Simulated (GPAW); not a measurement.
An input for GPAW 26.7.0 (MgO (honeycomb monolayer)):

```python
import json
import numpy as np
from gpaw.mpi import world
from gpaw.response.g0w0 import G0W0

gw = G0W0('full.gpw',
    filename='gw',
    kpts=[0, 9],
    bands=(6, 10),
    ecut=24,
    nbands=28,
    truncation='2D',
    integrate_gamma='sphere',
    q0_correction=True,
    frequencies={'type': 'nonlinear', 'domega0': 0.15, 'omega2': 15.0},
    eta=0.1,
    nblocksmax=True)
gw.calculate()
res = {mode: {k: v for k, v in r.items() if k != 'sigma_eskwn'}
       for mode, r in gw.all_results.items()}

if world.rank == 0:
    with open('result.json', 'w') as f:
        json.dump(res, f, default=lambda x: x.tolist())
```

```sh
mpirun -n 4 gpaw python run.py
```

The stored states that it reads are on a 12×12×1 mesh. The cell holds 2 atoms: 1 Mg and 1 O. Its edges and angles: a = 3.299 Å, b = 3.299 Å, c = 11.400 Å, α = 90.0°, β = 90.0°, γ = 120.0°. Vacuum lies along c.

Question: Estimate wall time and host memory on 4 MPI ranks of Arm Neoverse V1, shared host.

It took 74 s; on shared hardware allow 37 s to 2.5 min. Peak host memory was 2.0 GiB.

The screening grows as filled bands × empty bands × pairs of k points, times the square of the screening basis for the matrix.

[Paths, hosts, dates, memory and timing lines, banners, echoed tables and standing remarks are left out of the program output.]

[Logs are printed without paths, hosts, clocks, repeated set-up lines and the standing remarks that a program may print on its own settings, such as how far it seeks lower states.]

[Runs of the session that timed out or met a known fault of the program may be left out.]

[Hosts, paths, dates, database ids (printed as entryN), source tags and the programs' standing remarks are cut or masked in the printed files.]
